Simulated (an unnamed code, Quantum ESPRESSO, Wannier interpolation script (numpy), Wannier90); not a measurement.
# free-standing triangular Os monolayer, spacing 3.069 A: intrinsic Hall effects, part 2 of 3

Aim: the intrinsic anomalous Hall and Nernst conductivities of free-standing triangular Os monolayer, spacing 3.069 A, and how far they are converged.

Quantum ESPRESSO and Wannier90; PBE, plane waves, spinors with spin–orbit coupling; Wannier interpolation.

So far. Step 2 (Self-consistent run): The run ends ferromagnetic, in the typed pattern. Step 6 (A changed input): Wannier90 stops at any keyword that it doesn't know. The line has to be spelt as in its list of keywords or removed.

## (8) Check of the interpolation

Level of this step: PBE plane-wave DFT on spinors with spin-orbit coupling, PseudoDojo norm-conserving fully relativistic potentials; Wannier interpolation (Wannier90).

Before any sum the model is held against the path.

Input file w.win:

```
(the same file with)
geninterp = true
```

Command:

```console
$ OMP_NUM_THREADS=1 postw90.x w > geninterp.out
```

The program printed:

```text
[excerpt: banners, tables of k-points and intermediate centres left out]
                                    SYSTEM
                                    ------
                              Lattice Vectors (Ang)
                    a_1     3.069000   0.000000   0.000000
                    a_2    -1.534500   2.657832   0.000000
                    a_3     0.000000   0.000000  14.000000
                   Unit Cell Volume:     114.19641  (Ang^3)
                        Reciprocal-Space Vectors (Ang^-1)
                    b_1     2.047307   1.182013  -0.000000
                    b_2     0.000000   2.364027   0.000000
                    b_3     0.000000  -0.000000   0.448799
 *----------------------------------------------------------------------------*
 |   Site       Fractional Coordinate          Cartesian Coordinate (Ang)     |
 +----------------------------------------------------------------------------+
 | os   1   0.00000   0.00000   0.50000   |    0.00000   0.00000   7.00000    |
 *----------------------------------------------------------------------------*
 *-------------------------------- POSTW90 -----------------------------------*
 |  Number of Wannier Functions               :                18             |
 |  Number of electrons per state             :                 1             |
 |  Scissor shift applied to conduction bands :             0.000             |
 |  Number of valence bands                   :       not defined             |
 |  Fermi energy (eV)                         :             0.000             |
 |  Output verbosity (1=low, 5=high)          :                 1             |
 |  Timing Level (1=low, 5=high)              :                 1             |
 |  Optimisation (0=memory, 3=speed)          :                 3             |
[... cut ...]
 *----------------------------------------------------------------------------*
 *----------------------------------------------------------------------------*
 *------------------------Generic Band Interpolation--------------------------*
 |  Compute Properties at given k-points      :                 T             |
 |  Calculate band gradients                  :                 F             |
 |  Write data into a single file             :                 T             |
 *----------------------------------------------------------------------------*
 *---------------------------------- K-MESH ----------------------------------*
 +----------------------------------------------------------------------------+
 |                    Distance to Nearest-Neighbour Shells                    |
 |                    ------------------------------------                    |
 |          Shell             Distance (Ang^-1)          Multiplicity         |
 |          -----             -----------------          ------------         |
 +----------------------------------------------------------------------------+
 | The b-vectors are chosen automatically                                     |
 | The following shells are used:                       1,  2                 |
 +----------------------------------------------------------------------------+
 |                        Shell   # Nearest-Neighbours                        |
 |                        -----   --------------------                        |
 |                          1               2                                 |
 |                          2               6                                 |
 +----------------------------------------------------------------------------+
 | Completeness relation is fully satisfied [Eq. (B1), PRB 56, 12847 (1997)]  |
 +----------------------------------------------------------------------------+
 |                  b_k Vectors (Ang^-1) and Weights (Ang^2)                  |
 |                  ----------------------------------------                  |
 |            No.         b_k(x)      b_k(y)      b_k(z)        w_b           |
 |            ---        --------------------------------     --------        |
 +----------------------------------------------------------------------------+
 |                           b_k Directions (Ang^-1)                          |
 |                           -----------------------                          |
 |            No.           x           y           z                         |
 |            ---        --------------------------------                     |
 +----------------------------------------------------------------------------+
 Reading restart information from file w.chk :
 written on   at 21:07:15 ... done
 *---------------------------------------------------------------------------*
 |                      Generic Band Interpolation routines                  |
 *---------------------------------------------------------------------------*
 |                                All done.                                  |
 *---------------------------------------------------------------------------*
 All done: postw90 exiting
```

Wannier model against the run's bands. The electronic bands at the labelled points (eV, zero at the Fermi level; # counts the bands kept):

```
  point     #5     #6     #7     #8     #9   #10   #11   #12
      Γ  -1.22  -1.13  -1.04  -0.26   0.14  0.18  0.99  1.02
halfway  -1.92  -1.29  -0.59  -0.53  -0.26  0.33  0.68  1.06
      M  -1.21  -0.77   0.65   0.85   1.32  1.63  2.04  2.15
halfway  -1.17  -1.08  -0.56   0.18   0.32  0.88  3.87  4.32
      K  -1.48  -1.11  -0.98  -0.64  -0.38  0.92  4.02  4.86
halfway  -1.85  -1.61  -0.73  -0.70   0.30  0.42  0.85  1.22
      Γ  -1.22  -1.13  -1.04  -0.26   0.14  0.18  0.99  1.02
```

The same for DFT:

```csv
point,#5,#6,#7,#8,#9,#10,#11,#12
Γ,-1.22,-1.13,-1.04,-0.26,0.14,0.18,0.99,1.02
M,-1.20,-0.75,0.65,0.85,1.34,1.59,1.97,2.19
K,-1.49,-1.14,-0.97,-0.66,-0.38,0.93,3.91,4.75
Γ,-1.22,-1.13,-1.04,-0.26,0.14,0.18,0.99,1.02
```

This step gave:

```
miss along the path near the Fermi energy, r.m.s.  : 0.023 eV
miss along the path near the Fermi energy, largest : 0.1577 eV
```

## (9) Hall conductivity by postw90

postw90 sums the same curvature point by point at zero temperature, here on a coarse mesh as a check of size and sign.

Input file w.win:

```
(the same file with)
berry = true
berry_task = ahc
berry_kmesh = 60 60 1
berry_curv_adpt_kmesh = 3
berry_curv_adpt_kmesh_thresh = 50
fermi_energy_min = -2.2204
fermi_energy_max = -0.2204
fermi_energy_step = 0.1
```

Command:

```console
$ OMP_NUM_THREADS=1 mpirun -n 2 postw90.x w > ahc.out
```

The program printed:

```text
[excerpt: banners, tables of k-points and intermediate centres left out]
                                    SYSTEM
                                    ------
                              Lattice Vectors (Ang)
                    a_1     3.069000   0.000000   0.000000
                    a_2    -1.534500   2.657832   0.000000
                    a_3     0.000000   0.000000  14.000000
                   Unit Cell Volume:     114.19641  (Ang^3)
                        Reciprocal-Space Vectors (Ang^-1)
                    b_1     2.047307   1.182013  -0.000000
                    b_2     0.000000   2.364027   0.000000
                    b_3     0.000000  -0.000000   0.448799
 *----------------------------------------------------------------------------*
 |   Site       Fractional Coordinate          Cartesian Coordinate (Ang)     |
 +----------------------------------------------------------------------------+
 | os   1   0.00000   0.00000   0.50000   |    0.00000   0.00000   7.00000    |
 *----------------------------------------------------------------------------*
 *-------------------------------- POSTW90 -----------------------------------*
 |  Number of Wannier Functions               :                18             |
 |  Number of electrons per state             :                 1             |
 |  Scissor shift applied to conduction bands :             0.000             |
 |  Number of valence bands                   :       not defined             |
 |  Fermi energy     :      21 steps from   -2.220 to   -0.220 eV             |
 |  Output verbosity (1=low, 5=high)          :                 1             |
 |  Timing Level (1=low, 5=high)              :                 1             |
 |  Optimisation (0=memory, 3=speed)          :                 3             |
[... cut ...]
 ==========     3.0650    41.4326  -142.4726
 Fermi energy (ev):   -1.2204
  Points triggering refinement:    5( 0.14%)
 AHC (S/cm)       x          y          z
 ==========     3.7335    26.4841  -276.3258
 Fermi energy (ev):   -1.1204
  Points triggering refinement:   17( 0.47%)
 AHC (S/cm)       x          y          z
 ==========    -1.1033    24.8563  -381.1375
 Fermi energy (ev):   -1.0204
  Points triggering refinement:   16( 0.44%)
 AHC (S/cm)       x          y          z
 ==========     8.0796    43.2736   -28.6590
 Fermi energy (ev):   -0.9204
  Points triggering refinement:    2( 0.06%)
 AHC (S/cm)       x          y          z
 ==========   -10.4234    40.7364  -294.6222
 Fermi energy (ev):   -0.8204
  Points triggering refinement:    9( 0.25%)
 AHC (S/cm)       x          y          z
 ==========   -11.1862    33.8772  -360.4245
 Fermi energy (ev):   -0.7204
  Points triggering refinement:   28( 0.78%)
 AHC (S/cm)       x          y          z
 ==========   -15.5332    33.3814  -568.3848
 Fermi energy (ev):   -0.6204
  Points triggering refinement:   81( 2.25%)
 AHC (S/cm)       x          y          z
 ==========   -15.0125    28.9499 -1080.2867
 Fermi energy (ev):   -0.5204
  Points triggering refinement:   84( 2.33%)
 AHC (S/cm)       x          y          z
 ==========   -18.1364    36.9549 -1161.6647
 Fermi energy (ev):   -0.4204
  Points triggering refinement:  107( 2.97%)
 AHC (S/cm)       x          y          z
 ==========     4.6042    48.0823 -1100.5386
 Fermi energy (ev):   -0.3204
  Points triggering refinement:   46( 1.28%)
 AHC (S/cm)       x          y          z
 ==========    13.3080   -25.2898  -580.5457
 Fermi energy (ev):   -0.2204
  Points triggering refinement:   59( 1.64%)
 AHC (S/cm)       x          y          z
 ==========     6.3229   -17.7178  -292.5603
 All done: postw90 exiting
```

T = 0 K, mesh [60, 60, 1]. Anomalous Hall conductivity, xy against shift of the Fermi energy, zero at the Fermi energy typed for the model:

```
shift of the Fermi energy (eV)  anomalous Hall conductivity, xy (e²/h)
                        -1.000                                  -0.607
                        -0.900                                  -0.345
                        -0.800                                   0.081
                        -0.700                                  -0.023
                        -0.600                                   -1.28
                        -0.500                                   -3.89
                        -0.400                                   -4.13
                        -0.300                                   -2.64
                        -0.200                                   0.364
                        -0.100                                  -0.515
                         0.000                                  -0.998
                         0.100                                   -1.38
                         0.200                                  -0.104
                         0.300                                   -1.06
                         0.400                                   -1.30
                         0.500                                   -2.05
                         0.600                                   -3.90
                         0.700                                   -4.20
                         0.800                                   -3.98
                         0.900                                   -2.10
                         1.000                                   -1.06
```

The scan is centred on the Fermi energy typed for the model. At zero temperature and on this coarse mesh it is a rough check: at zero shift it gives -0.998 against -0.795 from the script's dense sum.

## (10) Sums over the zone

Now the model is summed over the zone. Several meshes show the convergence; the finer ones use the symmetry of the state to skip equivalent points.

A script takes Wannier90's subspace and gauge as they are, with no iterations of its own, and reads the exact spin matrices. Pairs of states closer than 0.02 eV are damped in the spin and orbital sums (the key broadening serves the optics alone). Meshes are rounded to multiples of the Wannier mesh, and the results are averaged over the point group, which imposes its zeros and equalities. The key l_leaves_out drops the listed p shells from the orbital operator. The cell holds 14.0 Å along the normal, vacuum included. Logs give S/cm of that cell; tables and results give the sheet's conductance, and components with a current or field along the normal have no meaning. The axis is that of the majority spin, which the programs print as a positive magnetization.

Input file berry.in:

```
seed = w
model = wannier90
reduce_mesh = true
fermi_energy = -1.22036
temperature = 200
threads = 2
electrons = 8
moments = 0.000 -0.000 1.782
meshes = 60 60 1  130 130 1  195 195 1
outer_window = -7.11 26.43
frozen_window = -7.11 1.78
l_leaves_out = 2  # p shells of the metals
broadening = 0.05
plane = -0.5 -0.5 -0.0  1 0 0  0 1 0
plane_points = 61
node_window = 0.2
node_mesh = 14
```

Command:

```console
$ python berry.py berry.in
```

The program printed:

```text
Wannier interpolation of Berry-phase quantities

 bands 81, functions 18, k-points 25 (5 5 1), neighbours 8
 states in the outer window: 76 to 80; frozen: 10 to 14
 subspace: Omega_I = 18.5736 A^2 [...]; least singular value of the projections 1.33e-01; [...]; share on the trial orbitals 0.9879
 total spread 23.5942 A^2
   n      centre (A)                     spread (A^2)
   1    0.2747    0.4433    6.3748     1.4810
   2   -0.4302   -0.3562    6.4003     1.3747
   3    0.2747    0.4566    7.6115     1.4796
   4   -0.4118   -0.3736    7.5977     1.3743
   5   -0.5304    0.1148    6.5081     1.4173
   6    0.5506   -0.1237    7.5975     1.3744
[...]
sums are averaged over 24 operations of the point group (12 with time reversal)
 Fermi level of the model for 8 electrons at 200 K: -1.2261 eV (-6 meV from the typed one)
 model ready after 1 s

 anomalous Hall conductivity at the Fermi level (S/cm)
   mesh            T = 0: yz          zx          xy    |  T: yz          zx          xy       seconds   points summed
   60   60    1          0.0         0.0      -267.2  |         0.0         0.0      -226.5       1.1      3600
  130  130    1          0.0         0.0      -219.7  |         0.0         0.0      -238.5       0.6      1750
  195  195    1          0.0         0.0      -247.7  |         0.0         0.0      -220.0       1.2      3675
 mesh 60 60 1: spin Hall z:xy x:yz y:zx      64.4      -4.3      53.5; orbital    1007.9    -281.6      51.9; Nernst   0.000   0.000  -0.329
 mesh 130 130 1: spin Hall z:xy x:yz y:zx      66.8      -4.4      53.4; orbital    1012.0    -281.8      51.9; Nernst   0.000   0.000  -0.165
 mesh 195 195 1: spin Hall z:xy x:yz y:zx      68.1      -4.5      53.3; orbital    1012.9    -281.7      52.0; Nernst   0.000   0.000  -0.304
 largest part removed by the averaging on the shifted mesh 60 60 1 (noise of model and mesh): ahc 1, shc 50, ohc 130

 at the Fermi level, T = 200 K: states below 8.001, density of states 1.461 /eV a cell
 anomalous Nernst conductivity yz zx xy (A/(m K)):     0.000     0.000    -0.304
 plasma energies xx yy zz (eV):    4.039    4.039    0.000
 spin moment of the model (muB):    0.000    0.000    1.926
 orbital moment about the atoms (muB):   0.0000   0.0000   0.3626
 spin Hall conductivity ((hbar/e) S/cm); rows current, columns field
   x         0.0        0.0        0.0
             0.0        0.0       -4.5
             0.0      -53.3        0.0
   y         0.0        0.0        4.5
             0.0        0.0        0.0
            53.3        0.0        0.0
   z         0.0       68.1        0.0
           -68.1        0.0        0.0
             0.0        0.0        0.0
 orbital (atom-centred) Hall conductivity ((hbar/e) S/cm); rows current, columns field
   x         0.0        0.0        0.0
             0.0        0.0     -281.7
             0.0      -52.0        0.0
   y         0.0        0.0      281.7
             0.0        0.0        0.0
            52.0        0.0        0.0
   z         0.0     1012.9        0.0
         -1012.9        0.0        0.0
             0.0        0.0        0.0
[...]
curvature map on 61 x 61 points: largest |Omega| x y z (A^2)       11.3        9.1       42.9

 touching points of neighbouring bands within 0.2 eV: 1 found (0 s; the search isn't exhaustive)
    k (fractional)              lower band  E-EF (eV)  Chern number
   0.1739  -0.0507   0.0000        9       0.011 line or unresolved

 done after 5 s
```

It took 5.5 s on 2 threads; peak memory 0.16 GiB; 8.5 s of CPU time.

The model follows the run's bands within 1.5 eV of the Fermi energy to 23 meV r.m.s. and 158 meV at worst, inside the 50 and 400 meV that were set as limits.

On the meshes from coarse to fine the Hall conductance at 200 K reads -0.819, -0.862 and -0.795 e²/h. The last step changes it by about 8 %.

On the meshes from coarse to fine the spin Hall component z:xy at 200 K reads 0.233, 0.241 and 0.246 (hbar/e) e²/h. The last step changes it by about 2 %, so at the Fermi energy the sum has settled for this model.

T = 200 K, mesh [195, 195, 1]. Anomalous Hall conductivity, xy against shift of the Fermi energy, zero at the neutral filling:

shift of the Fermi energy (eV), anomalous Hall conductivity, xy (e²/h) and a bar from the least value:
```
    -1.50      -0.44 ######################
    -1.35       1.19 ##############################
    -1.20       1.13 ##############################
    -1.05      -0.24 #######################
    -0.95      -0.28 #######################
    -0.80      -0.03 ########################
    -0.65      -0.50 ######################
    -0.50      -3.76 #####
    -0.35      -3.87 #####
    -0.20       0.26 #########################
    -0.05      -0.80 ####################
     0.00      -0.80 ####################
     0.05      -0.96 ###################
     0.20      -0.89 ####################
     0.35      -1.26 ##################
     0.50      -2.14 #############
     0.65      -4.37 ##
     0.80      -4.83 
     0.95      -1.80 ###############
     1.05      -0.89 ####################
     1.20      -1.03 ###################
     1.35      -1.54 ################
     1.50      -0.82 ####################
```

T = 200 K, mesh [195, 195, 1]. The spin Hall conductivity, z:xy by shift of the Fermi energy, zero at the neutral filling:

| shift of the Fermi energy (eV) | spin Hall conductivity, z:xy ((hbar/e) e²/h) |
| --- | --- |
| -1.50 | 0.291 |
| -1.40 | -0.501 |
| -1.30 | -0.379 |
| -1.20 | 0.526 |
| -1.10 | 2.03 |
| -1.00 | 2.25 |
| -0.90 | 1.53 |
| -0.80 | 0.856 |
| -0.65 | 0.433 |
| -0.55 | 0.315 |
| -0.45 | 0.198 |
| -0.35 | 0.079 |
| -0.25 | 0.03 |
| -0.15 | 0.132 |
| -0.05 | 0.173 |
| 0.00 | 0.246 |
| 0.05 | 0.291 |
| 0.15 | 0.482 |
| 0.25 | 0.13 |
| 0.35 | 0.322 |
| 0.45 | 0.597 |
| 0.55 | 0.98 |
| 0.65 | 1.25 |
| 0.80 | 0.182 |
| 0.90 | 0.502 |
| 1.00 | 0.975 |
| 1.10 | 1.16 |
| 1.20 | 1.39 |
| 1.30 | 1.61 |
| 1.40 | 1.33 |
| 1.50 | 0.919 |

Sign(Ω) log10(1 + |Ω|/Å²), Ω along z of the filled states over k along [1.0, 0.0, 0.0] and k along [0.0, 1.0, 0.0].

Ten even steps from '0' (-0.66) to '9' (0.80), each cell a mean:
```
445666666666644445666676666554
544766666666675455456755666555
667986655555689877655544445556
667887666666667876666644444666
666667788888887766666664444476
665667888888888887655667544576
665667888887778888766566666666
665668888886851478886656666566
666667888325896314888766666556
567667888359956684388876677555
446977888617845568238887788544
444887788833875548727888779644
545776677885898669987888766765
655666567888765698546888765666
665666656678888522007888765566
777677666567888876678888765566
775455676656678888888888765567
774444467666667788888888766666
677444447666688776666666788766
666654446666778986666666689766
555676567654544577655665667544
445667777666544456666666667544
```
Columns: k along [1.0, 0.0, 0.0] from -0.5 to 0.5; rows upwards: k along [0.0, 1.0, 0.0] from -0.5 to 0.5.

(Part 2 of 3 ends here.)

[Logs and program files are shortened in this print: banners, set-up blocks, solver, clock and traceback lines can be left out without a mark of their own.]

[Logs are printed without paths, hosts, clocks, repeated set-up lines and the standing remarks that a program may print on its own settings, such as how far it seeks lower states.]

[Hosts, paths, dates, database ids (printed as entryN), source tags and the programs' standing remarks are cut or masked in the printed files.]

[Where a cell is said to come from a database of computed structures, the database is the Materials Project.]

[Lattice constants of own cells that a recipe calls measured were typed without a cited source.]

[This study's Quantum ESPRESSO runs used version 7.5.]
